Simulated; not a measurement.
Entries from a set of simulations; values are calculated unless marked as measured.

## A hypothetical structure for Zn2Ga

Symmetry: I4/mcm, No. 140, tetragonal system. Conventional cell: a = 6.346 Å, b = 6.346 Å, c = 5.233 Å, α = 90.00°, β = 90.00°, γ = 90.00°. Ga has 2 Ga at 2.62 Å and 8 Zn at 2.77 Å nearest. Zn has 1 Zn at 2.56 Å and 4 Ga at 2.77 Å nearest. Farther neighbours are not listed.

```
method               : DFT, PBE, plane-wave PAW, files of the set soft_1, scalar-relativistic, no spin, cell and ions relaxed at zero pressure; PAW set soft_1 (and 1 further level or step)
program              : unnamed code
settings of one run  : cutoff 420 eV, 7×7×7 k-mesh, Fermi-Dirac occupations, smearing width 0.05 eV, PAW set soft 1
cost                 : 2 runs, 38 s in all on 4 threads of Arm Neoverse V2, shared host (the runs of this entry)
notes                : Bands cross the Fermi level, so it is a metal or semimetal at this level.
space group, relaxed : I4/mcm
conventional cell    : a = 6.346, b = 6.346, c = 5.233 Å; α = 90.0°, β = 90.0°, γ = 90.0°
volume per atom      : 17.56 Å³ (guess 15.46)
```

Zn2Ga relaxes to I4/mcm with a = 6.346, b = 6.346 and c = 5.233 Å. The guessed volume was 12 % too small.

## A hypothetical structure for AlSn3B4

The structure is monoclinic, space group Pm (No. 6). The conventional cell has a = 5.595 Å, b = 3.755 Å, c = 6.577 Å, α = 90.00°, β = 90.27°, γ = 90.00°. Nearest to Sn lie 4 B at 2.25 to 2.40 Å. Nearest to Sn lie 4 B at 2.25 to 2.33 Å. Nearest to Sn lie 4 B at 2.24 to 2.36 Å. Al has 4 B at 2.11 to 2.23 Å nearest. B has 1 Al at 2.11 Å and 3 Sn at 2.31 to 2.36 Å nearest. Nearest to B lie 4 Sn at 2.25 to 2.33 Å. Farther neighbours are not listed.

```
method               : DFT, r2SCAN, plane-wave PAW, files of the set soft_1, scalar-relativistic, no spin, cell and ions relaxed at zero pressure; PAW set soft_1 (and 1 further level or step)
program              : unnamed code
settings of one run  : cutoff 500 eV, 5×8×5 k-mesh, Fermi-Dirac occupations, smearing width 0.05 eV, PAW set soft 1
cost                 : 2 runs, 4.8 min in all on 4 threads of Arm Neoverse V2, shared host (the runs of this entry)
notes                : Bands cross the Fermi level, so it is a metal or semimetal at this level. The electron count is odd, which forces that without spin polarisation or a larger cell.
space group, relaxed : Pm
conventional cell    : a = 5.595, b = 3.755, c = 6.577 Å; α = 90.0°, β = 90.3°, γ = 90.0°
volume per atom      : 17.27 Å³ (guess 12.12)
```

AlSn3B4 relaxes to Pm with a = 5.595, b = 3.755 and c = 6.577 Å. The guessed volume was 30 % too small.

## AlSn3B4, from a guessed structure to a relaxed one

The structure is cubic, space group P-43m (No. 215). Conventional cell: a = 5.218 Å, b = 5.218 Å, c = 5.218 Å, α = 90.00°, β = 90.00°, γ = 90.00°. Nearest to Sn lie 4 B at 2.28 Å. Nearest to Al lie 4 B at 2.20 Å. B has 1 Al at 2.20 Å and 3 Sn at 2.28 Å nearest. Farther neighbours are not listed.

```
method               : DFT, r2SCAN, plane-wave PAW, files of the set soft_1, scalar-relativistic, no spin, cell and ions relaxed at zero pressure; PAW set soft_1 (and 1 further level or step)
program              : unnamed code
settings of one run  : cutoff 500 eV, 6×6×6 k-mesh, Fermi-Dirac occupations, smearing width 0.05 eV, PAW set soft 1
cost                 : 2 runs, 60 s in all on 4 threads of Arm Neoverse V2, shared host (the runs of this entry)
notes                : Bands cross the Fermi level, so it is a metal or semimetal at this level. The electron count is odd, which forces that without spin polarisation or a larger cell.
space group, relaxed : P-43m
conventional cell    : a = 5.218, b = 5.218, c = 5.218 Å; α = 90.0°, β = 90.0°, γ = 90.0°
volume per atom      : 17.76 Å³ (guess 12.27)
```

AlSn3B4 relaxes to P-43m with a = 5.218, b = 5.218 and c = 5.218 Å. The guessed volume was 31 % too small.

[Logs are printed without paths, hosts, clocks, repeated set-up lines and the standing remarks that a program may print on its own settings, such as how far it seeks lower states.]

[Hosts, paths, dates, database ids (printed as entryN), source tags and the programs' standing remarks are cut or masked in the printed files.]
